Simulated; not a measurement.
# Honeycomb GeSe monolayer in a perpendicular field, part 2 of 2

Aim: how the honeycomb GeSe monolayer screens a field along its normal, and what the field does to its bands. A positive field points along +c.

Plane-wave DFT, r2SCAN-D4, built-in PAW (the session's first sound run).

So far. Step 16 (Same geometry, cutoff 500 eV, functional r2SCAN (run 2)): The dipole is -0.00338 e·Å. Step 17 (Response at this level): The induced dipole is that of a conductor 3.92 Å thick.

## 18. Same geometry, cutoff 420 eV, functional HSE06

This step: plane-wave DFT, HSE06, built-in PAW.

The geometry is kept and the functional is HSE06; other changes against the main runs: SCF threshold 1.0e-10 → 1.0e-09 eV, cutoff 500 → 420, k-mesh 18×18×1 → 6×6×1 and no dispersion term, which doesn't act on the electrons.

Input file input.yaml:

```yaml
crystal:
  lattice:
    - [3.6201391546, 0.0, 0.0]
    - [-1.8100695773, 3.1351324732, 0.0]
    - [0.0, 0.0, 19.4287189723]
  atoms:
    - { symbol: Se, position: [0.6666666667, 0.3333333333, 0.4632317763] }
    - { symbol: Ge, position: [0.3333333333, 0.6666666667, 0.5367682237] }
kpoints:
  mp_grid: { grid: [6, 6, 1] }
hamiltonian:
  xc: hse06
scf:
  occupations: { method: fermi_dirac, width: 0.05 }
  convergence: { dr2_threshold: 1.0e-09 }
efield:
  axis: 3
  dipole_correction: true
  ramp_position: 0.9434
  ramp_width: 0.1132
  amplitude: 0.1
output:
  write_potential: true
  write_density: true
  volumetric_format: npy
```

Started as:

```sh
$ dft run input.yaml --threads 4 --pin off --max-ram 6144MiB --backend cpu --events-out ev --progress --plain --runs-dir out
```

The job ended after 19 s (4 threads of Arm Neoverse V1, shared host; peak memory 2.4 GiB; 68 s of CPU time).

A gap read on the k-mesh alone can miss the band edges.

The dipole is 0.0499 e·Å.

## 19. Same geometry, cutoff 420 eV, functional HSE06 (run 2)

Edit input.yaml of step 18 so:

```diff
@@ -20,3 +20,3 @@
   ramp_width: 0.1132
-  amplitude: 0.1
+  amplitude: -0.1
 output:
```

Elapsed: 19 s, on 4 threads; peak memory 2.4 GiB.

The dipole is 5.3e-4 e·Å.

## 20. Comparing the runs

Times are for 4 threads of Arm Neoverse V1, shared host. The runs compared:

| no. | functional | field | dipole along the normal (e·Å) | time | memory (GiB) |
| --- | --- | --- | --- | --- | --- |
| 1 | lda | 0.1 V/Å | 0.04963 | 1.2 s | 0.41 |
| 2 | lda | -0.1 V/Å | -2.70e-4 | 1.2 s | 0.41 |
| 3 | pbe | 0.1 V/Å | 0.04750 | 1.2 s | 0.42 |
| 4 | pbe | -0.1 V/Å | -0.002482 | 1.2 s | 0.42 |
| 5 | r2scan | 0.1 V/Å | 0.04576 | 3.3 s | 0.76 |
| 6 | r2scan | -0.1 V/Å | -0.003384 | 3.3 s | 0.76 |
| 7 | hse06 | 0.1 V/Å | 0.04993 | 19 s | 2.4 |
| 8 | hse06 | -0.1 V/Å | 5.27e-4 | 19 s | 2.4 |

## 21. Response at this level

This step: plane-wave DFT, HSE06, built-in PAW; response to a field along the normal, atoms held.

The induced dipole is that of a conductor 3.94 Å thick.

## 22. Varying the input: basis.ecutwfc = "800 eV" and hamiltonian.xc = "rpbe"

This step: plane-wave DFT, r2SCAN-D4, built-in PAW, but for the change named below.

A run with a changed input: it repeats the earlier run at 0.1 V/Å with basis.ecutwfc to 800 eV and hamiltonian.xc from r2scan to rpbe.

input.yaml, the sections that differ from step 19:

```yaml
kpoints:
  mp_grid: { grid: [18, 18, 1] }
  band_path:
    path: [[0, 0, 0], [0.5, 0, 0], [0.33333333, 0.33333333, 0], [0, 0, 0]]
    npoints: 16
hamiltonian:
  xc: rpbe
  dispersion: d4
scf:
  occupations: { method: fermi_dirac, width: 0.05 }
  convergence: { dr2_threshold: 1.0e-10 }
efield:
  axis: 3
  dipole_correction: true
  ramp_position: 0.9434
  ramp_width: 0.1132
  amplitude: 0.1
basis:
  ecutwfc: "800 eV"
# crystal, output: as in step 19
```

It took 18 s on 4 threads; peak memory 1 GiB; 68 s of CPU time.

Numbers from this step:

```
gap on the k-mesh                  : 2.376 eV
dipole along the normal            : 0.04635 e·Å
gap along the path                 : 2.371 eV
smallest direct gap along the path : 2.580 eV
gap, the smaller of path and mesh  : 2.371 eV
```

The electronic bands at the labelled points (eV, zero at the Fermi level of the run, which the smearing sets inside the gap):

| point | band 12 | band 13 | band 14 | band 15 | band 16 | band 17 | band 18 | band 19 |
| --- | --- | --- | --- | --- | --- | --- | --- | --- |
| Γ | -7.54 | -1.48 | -1.32 | -1.32 | 1.50 | 3.52 | 3.52 | 3.93 |
| halfway | -7.55 | -4.00 | -2.19 | -1.28 | 1.39 | 3.65 | 4.09 | 4.78 |
| M | -8.55 | -4.18 | -2.81 | -2.20 | 1.34 | 2.69 | 4.06 | 5.66 |
| halfway | -8.49 | -4.44 | -3.46 | -2.07 | 1.80 | 3.36 | 3.52 | 6.21 |
| K | -8.48 | -5.03 | -3.35 | -2.11 | 1.39 | 3.54 | 4.24 | 7.43 |
| halfway | -7.63 | -4.03 | -3.05 | -1.25 | 2.05 | 3.23 | 4.03 | 5.18 |
| Γ | -7.54 | -1.48 | -1.32 | -1.32 | 1.50 | 3.52 | 3.52 | 3.93 |

| quantity | this run | earlier run | difference |
| --- | --- | --- | --- |
| dipole along the normal (e·Å) | 0.04635 | 0.04524 | 0.0011 |
| gap along the path (eV) | 2.371 | 2.636 | -0.26 |
| smallest direct gap along the path (eV) | 2.580 | 2.854 | -0.27 |
| gap on the k-mesh (eV) | 2.376 | 2.641 | -0.26 |

What moves beyond 0.01 in its unit (for the dipole 0.5 % and 5e-5 e·Å): smallest direct gap along the path (-0.274 eV), gap on the k-mesh (-0.265 eV), gap along the path (-0.265 eV) and dipole along the normal (+0.00111 e·Å).

## 23. Varying the input: hamiltonian.dispersion = "d3bj"

Another changed input: it repeats the earlier run at 0.1 V/Å with hamiltonian.dispersion from d4 to d3bj.

Edit input.yaml of step 22 so:

```diff
@@ -14,4 +14,4 @@
 hamiltonian:
-  xc: rpbe
-  dispersion: d4
+  xc: r2scan
+  dispersion: d3bj
 scf:
@@ -29,3 +29 @@
   volumetric_format: npy
-basis:
-  ecutwfc: "800 eV"
```

The job ended after 13 s (4 threads; peak memory 0.92 GiB; 51 s of CPU time).

This step gave:

```
gap on the k-mesh                  : 2.641 eV
dipole along the normal            : 0.04524 e·Å
gap along the path                 : 2.636 eV
smallest direct gap along the path : 2.854 eV
gap, the smaller of path and mesh  : 2.636 eV
```

The electronic bands at the labelled points (eV, zero at the Fermi level of the run, which the smearing sets inside the gap):

| point | band 12 | band 13 | band 14 | band 15 | band 16 | band 17 | band 18 | band 19 |
| --- | --- | --- | --- | --- | --- | --- | --- | --- |
| Γ | -7.88 | -1.61 | -1.49 | -1.49 | 1.78 | 3.65 | 3.65 | 4.54 |
| halfway | -7.88 | -4.25 | -2.39 | -1.41 | 1.53 | 3.95 | 4.25 | 5.43 |
| M | -8.94 | -4.41 | -3.04 | -2.36 | 1.49 | 2.85 | 4.22 | 6.10 |
| halfway | -8.88 | -4.69 | -3.69 | -2.23 | 1.91 | 3.56 | 3.73 | 6.67 |
| K | -8.87 | -5.30 | -3.58 | -2.27 | 1.48 | 3.75 | 4.48 | 7.98 |
| halfway | -7.97 | -4.28 | -3.26 | -1.38 | 2.20 | 3.41 | 4.33 | 5.79 |
| Γ | -7.88 | -1.61 | -1.49 | -1.49 | 1.78 | 3.65 | 3.65 | 4.54 |

| quantity | this run | earlier run | difference |
| --- | --- | --- | --- |
| dipole along the normal (e·Å) | 0.04524 | 0.04524 | 0 |
| gap along the path (eV) | 2.636 | 2.636 | 0 |
| smallest direct gap along the path (eV) | 2.854 | 2.854 | 0 |
| gap on the k-mesh (eV) | 2.641 | 2.641 | 0 |

Nothing in the table moves by 0.01 in its unit (for the dipole 0.5 % and 5e-5 e·Å).

## 24. What came out

```yaml
gap_without_field: 2.64 eV
ionisation_energy_upper_face: 5.95 eV
electron_affinity_upper_face: 3.31 eV
step_between_the_vacuum_levels: -0.330 eV
equivalent_conductor_thickness_atoms_held: 3.92 Å
equivalent_conductor_thickness_lda: 3.98 Å
equivalent_conductor_thickness_pbe: 3.98 Å
equivalent_conductor_thickness_r2scan: 3.92 Å
equivalent_conductor_thickness_hse06: 3.94 Å
```

In words: The induced dipole equals that of a perfect conductor 3.92 Å thick, while the outer atoms lie 1.43 Å apart; an out-of-plane ε follows only once a thickness t is chosen, by 1 − 1/ε = 3.92 Å / t. The two faces differ: the vacuum level above lies 0.33 eV lower than the one below. The gap stays within 0.01 eV of 2.64 eV over the fields run, up to 0.5 V/Å in size. Across the functionals the thickness runs from 3.92 to 3.98 Å; those runs use a coarser k-mesh, so they are to be compared with each other. Semilocal functionals give gaps that are too small, and excitons are not included. Spin-orbit coupling is left out.

[Logs are printed without paths, hosts, clocks, repeated set-up lines and the standing remarks that a program may print on its own settings, such as how far it seeks lower states.]

[Hosts, paths, dates, database ids (printed as entryN), source tags and the programs' standing remarks are cut or masked in the printed files.]

[Maps of the electrostatic potential energy from the program leave out the sawtooth potential of an applied field or a dipole correction, so their vacuum need not be flat; planar profiles and work functions include it.]
